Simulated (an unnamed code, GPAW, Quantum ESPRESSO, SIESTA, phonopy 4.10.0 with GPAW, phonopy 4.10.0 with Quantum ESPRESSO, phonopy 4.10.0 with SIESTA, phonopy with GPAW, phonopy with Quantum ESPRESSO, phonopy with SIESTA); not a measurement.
**BaHf (Pm-3m): zone-centre modes from displaced atoms**

Aim: the zone-centre modes of BaHf (Pm-3m) from the forces on displaced atoms, in more than one program.

Method: DFT LDA, plane waves, GBRV ultrasoft pseudopotentials (first level), in Quantum ESPRESSO 7.5.

Report form: the programs' logs are mostly left out.

The structure was built from a prototype and need not be the compound's stable phase.

## 1. Starting point

Symmetry: Pm-3m, No. 221, cubic system. The conventional cell has a = 4.327 Å, b = 4.327 Å, c = 4.327 Å, α = 90.00°, β = 90.00°, γ = 90.00°. Ba has 8 Hf at 3.75 Å nearest. Nearest to Hf lie 8 Ba at 3.75 Å. Farther neighbours are not listed.

## 2. A first look

A cheap run with smearing and empty bands tells whether the crystal has a gap, which sets the smearing width and the k meshes later on.

This step: DFT PBEsol, scalar-relativistic, plane waves, PAW; PAW set soft_1 (unnamed code).

The input, input.yaml:

```yaml
crystal:
  lattice:
    - [4.32737182, 0.0, 0.0]
    - [0.0, 4.32737182, 0.0]
    - [0.0, 0.0, 4.32737182]
  atoms:
    - { symbol: Ba, position: [0.0, 0.0, 0.0] }
    - { symbol: Hf, position: [0.5, 0.5, 0.5] }
kpoints:
  mp_grid: { grid: [4, 4, 4] }
hamiltonian:
  xc: pbesol
  pseudopotentials: { kind: paw, paw: { folder: soft_1 }, xc_functional: pbe }
scf:
  occupations: { method: gaussian, width: 0.1 }
output:
  forces: true
  stress: true
  eigenvalues: true
```

Run with:

```sh
> dft run input.yaml --threads 2 --pin off --max-ram 5120MiB --backend cpu --events-out ev --progress --plain --runs-dir out
```

Elapsed: 1.6 s, on 2 threads of Arm Neoverse V1, shared host; peak memory 0.33 GiB; 2.5 s of CPU time.

Numbers from this step:

```
pressure          : -5.822 GPa
volume per atom   : 40.52 Å³
gap on the k-mesh : 0 eV
```

No gap opens on this mesh, so smearing is kept; the start stands at -5.8 GPa.

## 3. The level's own cell, Quantum ESPRESSO LDA

A level has its own equilibrium cell, which is sought here; levels that aren't relaxed below take the first one's cell. Plane waves with GBRV ultrasoft potentials: the basis doesn't move with the atoms and converges with the cutoff.

This step: DFT LDA, plane waves, GBRV ultrasoft pseudopotentials (Quantum ESPRESSO 7.5).

The input, relax.py:

```python
import os
import numpy as np
from ase.io import read, write
from ase.calculators.espresso import Espresso, EspressoProfile
from ase.constraints import FixSymmetry
from ase.optimize import BFGS
from ase.filters import FrechetCellFilter

def calculator(label):
    return Espresso(profile=EspressoProfile(command='mpirun -n 2 pw.x -nk 2', pseudo_dir=os.path.abspath('pseudo')), directory=label,
                    pseudopotentials={'Ba': 'Ba.upf', 'Hf': 'Hf.upf'}, kpts=(10, 10, 10),
                    input_data=dict(ecutwfc=54.0, ecutrho=324.0, occupations='smearing', smearing='fd', degauss=0.00735, conv_thr=1e-10,
                                    mixing_beta=0.7, electron_maxstep=200, tprnfor=True, tstress=True))

atoms = read('POSCAR')
atoms.set_constraint(FixSymmetry(atoms, symprec=1e-3))
atoms.calc = calculator('relax')
opt = BFGS(FrechetCellFilter(atoms), trajectory='relax.traj')
if not opt.run(fmax=0.002, steps=80):
    raise RuntimeError('relaxation not converged')
print('cell', atoms.cell.cellpar().round(4), 'volume per atom', round(atoms.get_volume() / len(atoms), 4))
```

The input, POSCAR:

```
Ba Hf
 1.0000000000000000
     4.3273718199999998    0.0000000000000000    0.0000000000000000
     0.0000000000000000    4.3273718199999998    0.0000000000000000
     0.0000000000000000    0.0000000000000000    4.3273718199999998
 Ba  Hf 
   1   1
Direct
  0.0000000000000000  0.0000000000000000  0.0000000000000000
  0.5000000000000000  0.5000000000000000  0.5000000000000000
```

Run with:

```sh
> python relax.py
```

Step by step:

```csv
step,energy less that of the first step (eV),volume (Å³)
1,0.0000,81.04
2,-0.1204,78.11
3,-0.6328,57.87
4,-0.6329,58.02
5,-0.6329,57.98
```

```csv
"conventional cell, symmetrised",before,after,change
a (Å),4.327,3.870,-10.6 %
b (Å),4.327,3.870,-10.6 %
c (Å),4.327,3.870,-10.6 %
volume (Å³/atom),40.52,28.99,-28.4 %
```

Final coordinates:

```
CELL_PARAMETERS angstrom
3.87047 0.00000 0.00000
0.00000 3.87047 0.00000
0.00000 0.00000 3.87047
ATOMIC_POSITIONS crystal
Ba 0.00000 0.00000 0.00000
Hf 0.50000 0.50000 0.50000
```

Numbers from this step:

```yaml
volume_per_atom: 28.99 Å³
```

The cutoff is raised for this step, since the stress converges more slowly than the forces and a low one would shrink the cell.

## 4. Displaced cells, Quantum ESPRESSO LDA (own cell)

At the zone centre all cells move alike, so single atoms of the unit cell are moved, by 0.01 Å along the few directions that symmetry leaves unlike.

The input, forces.py:

```python
import os
import numpy as np
from ase.io import read, write
from ase.calculators.espresso import Espresso, EspressoProfile
from glob import glob

def calculator(label):
    return Espresso(profile=EspressoProfile(command='mpirun -n 2 pw.x -nk 2', pseudo_dir=os.path.abspath('pseudo')), directory=label,
                    pseudopotentials={'Ba': 'Ba.upf', 'Hf': 'Hf.upf'}, kpts=(10, 10, 10),
                    input_data=dict(ecutwfc=40.0, ecutrho=240.0, occupations='smearing', smearing='fd', degauss=0.00735, conv_thr=1e-10,
                                    mixing_beta=0.7, electron_maxstep=200, tprnfor=True, tstress=False))

forces = []
for name in sorted(glob('POSCAR-*')):
    atoms = read(name, format='vasp')
    atoms.calc = calculator(name.replace('POSCAR', 'disp'))
    forces.append(atoms.get_forces())
    print(name, 'energy', round(atoms.get_potential_energy(), 6), 'eV  largest force', round(float(abs(forces[-1]).max()), 5), 'eV/A', flush=True)
np.save('forces.npy', np.array(forces))
```

The input, POSCAR:

```
Ba Hf
 1.0000000000000000
     3.8704672000000020    0.0000000000000000    0.0000000000000000
     0.0000000000000000    3.8704672000000020    0.0000000000000000
     0.0000000000000000    0.0000000000000000    3.8704672000000020
 Ba  Hf 
   1   1
Direct
  0.0000000000000000  0.0000000000000000  0.0000000000000000
  0.4999999999999999  0.4999999999999999  0.4999999999999999
```

The input, displace.py:

```python
import phonopy
from phonopy.interface.calculator import read_crystal_structure, write_supercells_with_displacements

cell, info = read_crystal_structure('POSCAR', interface_mode='vasp')
ph = phonopy.Phonopy(cell, supercell_matrix=[1, 1, 1], primitive_matrix='P')
ph.generate_displacements(distance=0.01)
write_supercells_with_displacements('vasp', ph.supercell, ph.supercells_with_displacements)
ph.save('phonopy_disp.yaml')
print(len(ph.supercells_with_displacements), 'displaced supercells of', len(ph.supercell), 'atoms')
```

Run with:

```sh
> python displace.py
> python forces.py
```

The largest force component is 0.035 eV/Å. The forces are taken at 40 Ry, well under the cutoff of the relaxation, so they carry a larger basis error.

## 5. From forces to phonons, Quantum ESPRESSO LDA (own cell)

Forces over shifts give the constants, symmetry fills in the rest, and the drift of the forces is removed so that the acoustic modes vanish at Γ.

The input, phonons.py:

```python
import numpy as np
import phonopy

ph = phonopy.load('phonopy_disp.yaml', produce_fc=False, is_nac=False)
f = np.load('forces.npy')
ph.forces = f - f.mean(axis=1, keepdims=True)
ph.produce_force_constants()
ph.symmetrize_force_constants()
ph.run_qpoints([[0, 0, 0]])
print('THz', np.round(ph.qpoints.frequencies[0], 3))
ph.set_irreps([0, 0, 0], degeneracy_tolerance=0.05)
ph.show_irreps()
```

Run with:

```sh
> python phonons.py
```

Worked out from the results:

| Quantity | Value |
| --- | --- |
| highest optical zone-centre mode (no LO-TO term) | 111.3 cm⁻¹ |
| lowest optical zone-centre mode | 111.3 cm⁻¹ |

No LO-TO term; unit eigenvectors of the mass-weighted matrix. Modes at Γ, with each element's share of the kinetic energy:

```csv
mode,frequency (cm⁻¹),symmetry,Ba %,Hf %
1,0.0,T1u,43,57
2,0.0,T1u,43,57
3,0.0,T1u,43,57
4,111.3,T1u,57,43
5,111.3,T1u,57,43
6,111.3,T1u,57,43
```

Displacements in mode 5 (111.3 cm⁻¹), the largest set to 1:
```
Ba1  0.00  0.00  1.00
Hf2  0.00  0.00 -0.77
```

The lowest optical mode at Γ lies at 111 cm⁻¹.

## 6. Forces on displaced atoms, GPAW LDA

Plane waves don't move with the atoms and converge with the cutoff; the PAW setups add fixed atomic parts.

This step: DFT LDA, scalar-relativistic, plane waves, GPAW PAW setups (GPAW 26.7.0).

The input, forces.py:

```python
import os
import numpy as np
from ase.io import read, write
from gpaw import GPAW, PW, FermiDirac
from glob import glob
from ase.parallel import parprint, world

def calculator(label):
    return GPAW(mode=PW(500), xc='LDA', kpts={'size': (12, 12, 12), 'gamma': True}, occupations=FermiDirac(0.1),
                convergence={'forces': 1e-4, 'density': 1e-7}, maxiter=200, txt=label + '.txt')

forces = []
for name in sorted(glob('POSCAR-*')):
    atoms = read(name, format='vasp')
    atoms.calc = calculator(name.replace('POSCAR', 'disp'))
    forces.append(atoms.get_forces())
    parprint(name, 'energy', round(atoms.get_potential_energy(), 6), 'eV  largest force', round(float(abs(forces[-1]).max()), 5), 'eV/A', flush=True)
if world.rank == 0:
    np.save('forces.npy', np.array(forces))
```

POSCAR is that of step 4.

displace.py is that of step 4.

Run with:

```sh
> python displace.py
> mpirun -n 2 gpaw python forces.py
```

Worked out from the results:

| Quantity | Value |
| --- | --- |
| net force left over, by displaced cell | 0, 0 eV/Å |

The largest force component is 0.036 eV/Å.

## 7. From forces to phonons, GPAW LDA

phonons.py is that of step 5.

Run with:

```sh
> python phonons.py
```

Worked out from the results:

- highest optical zone-centre mode (no LO-TO term): 112.3 cm⁻¹
- lowest optical zone-centre mode: 112.3 cm⁻¹

No LO-TO term; unit eigenvectors of the mass-weighted matrix. The modes at Γ (shares of kinetic energy by element, %):

```csv
mode,frequency (cm⁻¹),symmetry,Ba %,Hf %
1,0.0,T1u,43,57
2,0.0,T1u,43,57
3,0.0,T1u,43,57
4,112.3,T1u,57,43
5,112.3,T1u,57,43
6,112.3,T1u,57,43
```

The highest optical mode goes from 111.3 cm⁻¹ in the first level to 112.3 cm⁻¹ in the same cell.

## 8. The two compared: Quantum ESPRESSO LDA GBRV ultrasoft 40 (own cell) and GPAW LDA 500

Modes are matched by rank at each shared wavevector, so modes of unlike symmetry can be paired where their order differs.

Numbers from this step:

```
root-mean-square difference : 0.95 cm⁻¹
largest difference          : 0.95 cm⁻¹
```

Mode numbers are those of the first run; the acoustic modes at Γ are left out. Frequencies side by side, by row:

```csv
q (reciprocal lattice),mode,Quantum ESPRESSO LDA GBRV ultrasoft 40 (own cell) (cm⁻¹),GPAW LDA 500 (cm⁻¹)
0 0 0,4,111.3,112.3
0 0 0,5,111.3,112.3
0 0 0,6,111.3,112.3
```

The largest difference on the solved modes is 0.95 cm⁻¹, 0.85 % of the first level's highest frequency.

## 9. Displaced cells, GPAW LDA dzp

Atomic orbitals (dzp) on a grid make a smaller and less complete basis than plane waves.

This step: DFT LDA, scalar-relativistic, numerical atomic orbitals (dzp), GPAW PAW setups (GPAW 26.7.0).

Changes to forces.py since step 6:

```diff
@@ -3,3 +3,3 @@
 from ase.io import read, write
-from gpaw import GPAW, PW, FermiDirac
+from gpaw import GPAW, FermiDirac
 from glob import glob
@@ -8,4 +8,4 @@
 def calculator(label):
-    return GPAW(mode=PW(500), xc='LDA', kpts={'size': (12, 12, 12), 'gamma': True}, occupations=FermiDirac(0.1),
-                convergence={'forces': 1e-4, 'density': 1e-7}, maxiter=200, txt=label + '.txt')
+    return GPAW(mode='lcao', basis='dzp', h=0.14, xc='LDA', kpts={'size': (12, 12, 12), 'gamma': True},
+                occupations=FermiDirac(0.1), convergence={'density': 1e-7}, maxiter=200, txt=label + '.txt')
```

POSCAR is that of step 6.

displace.py is that of step 6.

Run with:

```sh
> python displace.py
> mpirun -n 2 gpaw python forces.py
```

The run was cut off at its time limit.

The time allotted to this level ran out, so this level gives no phonons.

## 10. Forces on displaced atoms, SIESTA PBEsol TZP

Strictly confined atomic orbitals (TZP) keep the basis small; forces then carry an error of the basis and a ripple from the real-space grid.

This step: DFT PBEsol, numerical atomic orbitals (TZP), PseudoDojo norm-conserving pseudopotentials converted to PSML (SIESTA 5.4.2).

The input, forces.py:

```python
import os
import numpy as np
from ase.io import read, write
from ase.units import Rydberg
from ase.calculators.siesta import Siesta
from ase.calculators.siesta.parameters import Species
from glob import glob

def calculator(label):
    return Siesta(label='siesta', directory=label, command='mpirun -n 2 siesta < PREFIX.fdf > PREFIX.out', xc='PBEsol', basis_set='TZP',
                  energy_shift=0.02 * Rydberg, mesh_cutoff=800 * Rydberg, spin='non-polarized', pseudo_path=os.path.abspath('pseudo'), symlink_pseudos=True,
                  species=[Species(symbol=e, basis_set='TZP', pseudopotential=e + '.psml') for e in ['Ba', 'Hf']],
                  fdf_arguments={'kgrid.MonkhorstPack': ['12 0 0 0.0', '0 12 0 0.0', '0 0 12 0.0'], 'SCF.DM.Tolerance': 1e-6, 'MaxSCFIterations': 200, 'SCF.MustConverge': True,
                                 'ElectronicTemperature': '0.1 eV', 'SCF.Mixer.Weight': 0.2, 'SCF.Mixer.History': 8, 'Diag.ParallelOverK': True,
                                 'Grid.CellSampling': ['0.5 0.5 0.0', '0.5 0.0 0.5', '0.0 0.5 0.5']})

forces = []
for name in sorted(glob('POSCAR-*')):
    atoms = read(name, format='vasp')
    atoms.calc = calculator(name.replace('POSCAR', 'disp'))
    forces.append(atoms.get_forces())
    print(name, 'energy', round(atoms.get_potential_energy(), 6), 'eV  largest force', round(float(abs(forces[-1]).max()), 5), 'eV/A', flush=True)
np.save('forces.npy', np.array(forces))
```

POSCAR is that of step 9.

displace.py is that of step 9.

Run with:

```sh
> python displace.py
> python forces.py
```

Numbers from this step:

| Item | Value |
| --- | --- |
| net force left over, by displaced cell | 4.00e-5, 2.60e-4 eV/Å |

The largest force component is 0.079 eV/Å.

## 11. From forces to phonons, SIESTA PBEsol TZP

phonons.py is that of step 7.

Run with:

```sh
> python phonons.py
```

Worked out from the results:

| Property | Result |
| --- | --- |
| highest optical zone-centre mode (no LO-TO term) | 166.3 cm⁻¹ |
| lowest optical zone-centre mode | 166.3 cm⁻¹ |

No LO-TO term; unit eigenvectors of the mass-weighted matrix. Modes at Γ, with each element's share of the kinetic energy:

```csv
mode,frequency (cm⁻¹),symmetry,Ba %,Hf %
1,0.0,T1u,43,57
2,0.0,T1u,43,57
3,0.0,T1u,43,57
4,166.3,T1u,57,43
5,166.3,T1u,57,43
6,166.3,T1u,57,43
```

The highest optical mode goes from 111 cm⁻¹ in the first level to 166 cm⁻¹ in the same cell, which was relaxed with LDA and not with PBEsol.

## 12. The two compared: Quantum ESPRESSO LDA GBRV ultrasoft 40 (own cell) and SIESTA PBEsol TZP

Numbers from this step:

- root-mean-square difference: 55.01 cm⁻¹
- largest difference: 55.01 cm⁻¹

Optical modes, paired by symmetry label. Frequencies side by side, by row:

```csv
q (reciprocal lattice),mode,Quantum ESPRESSO LDA GBRV ultrasoft 40 (own cell) (cm⁻¹),SIESTA PBEsol TZP (cm⁻¹)
0 0 0,4,111.3,166.3
0 0 0,5,111.3,166.3
0 0 0,6,111.3,166.3
```

The largest difference on the solved modes is 55.0 cm⁻¹, 49 % of the first level's highest frequency, on a mode that goes from 111 to 166 cm⁻¹.

## 13. All levels side by side

Results are set side by side.

Optical modes at the zone centre, no LO-TO term. Levels:

```csv
level,volume (Å³/atom),highest (cm⁻¹),median (cm⁻¹),lowest optical (cm⁻¹),imaginary modes
Quantum ESPRESSO LDA GBRV ultrasoft 40 (own cell),28.99,111.3,111.3,111.3,0
GPAW LDA 500,28.99,112.3,112.3,112.3,0
SIESTA PBEsol TZP,28.99,166.3,166.3,166.3,0
```

The highest mode spans 111.3 to 166.3 cm⁻¹ over the rows.

## 14. Summary of results

```yaml
space_group_after_relaxation: Pm-3m
highest_and_lowest_optical_mode_quantum_espresso_lda_gbrv_ultrasoft_40_own_cell: 111 and 111 cm⁻¹
highest_and_lowest_optical_mode_gpaw_lda_500: 112 and 112 cm⁻¹
highest_and_lowest_optical_mode_siesta_pbesol_tzp: 166 and 166 cm⁻¹
highest_optical_zone_centre_mode_no_lo_to_term_first_level: 111.3 cm⁻¹
```

**Reading.** With Quantum ESPRESSO LDA the optical modes of BaHf at the zone centre lie at 111 cm⁻¹, so it is stable at Γ. In the first level's cell, GPAW LDA 500 misses Quantum ESPRESSO LDA GBRV ultrasoft 40 by 0.85 %, and SIESTA PBEsol TZP, the farthest, misses it by 49 % of its highest frequency (root mean square). GPAW LDA 500 and SIESTA PBEsol TZP stand 49 % apart by the same measure. The levels ran on unlike k meshes (10×10×10 and 12×12×12), which enters the differences in a metal. Where modes are paired by rank, a crossing of modes can hide larger changes than these shares show. No phonons were obtained from GPAW LDA dzp. No row of the table has an imaginary mode at the zone centre; other wavevectors were not solved. These are harmonic frequencies at zero temperature: anharmonic shifts and linewidths and thermal expansion are left out. Spin-orbit coupling is left out, which can matter for the heavy elements here. In a metal the frequencies hang on the k mesh and the smearing, most of all near Kohn anomalies. The unnamed code's run uses PAW files made for PBE under another functional. The structure is a hypothetical one, built on a prototype. The electrons are smeared by 0.1 eV in the forces, which acts like an electron temperature; in a metal or semimetal, modes can move by several per cent with it and with the k mesh.

[Host names and launcher messages were left out of these logs when they were recorded.]

[Logs are printed without paths, hosts, clocks, repeated set-up lines and the standing remarks that a program may print on its own settings, such as how far it seeks lower states.]

[Hosts, paths, dates, database ids (printed as entryN), source tags and the programs' standing remarks are cut or masked in the printed files.]
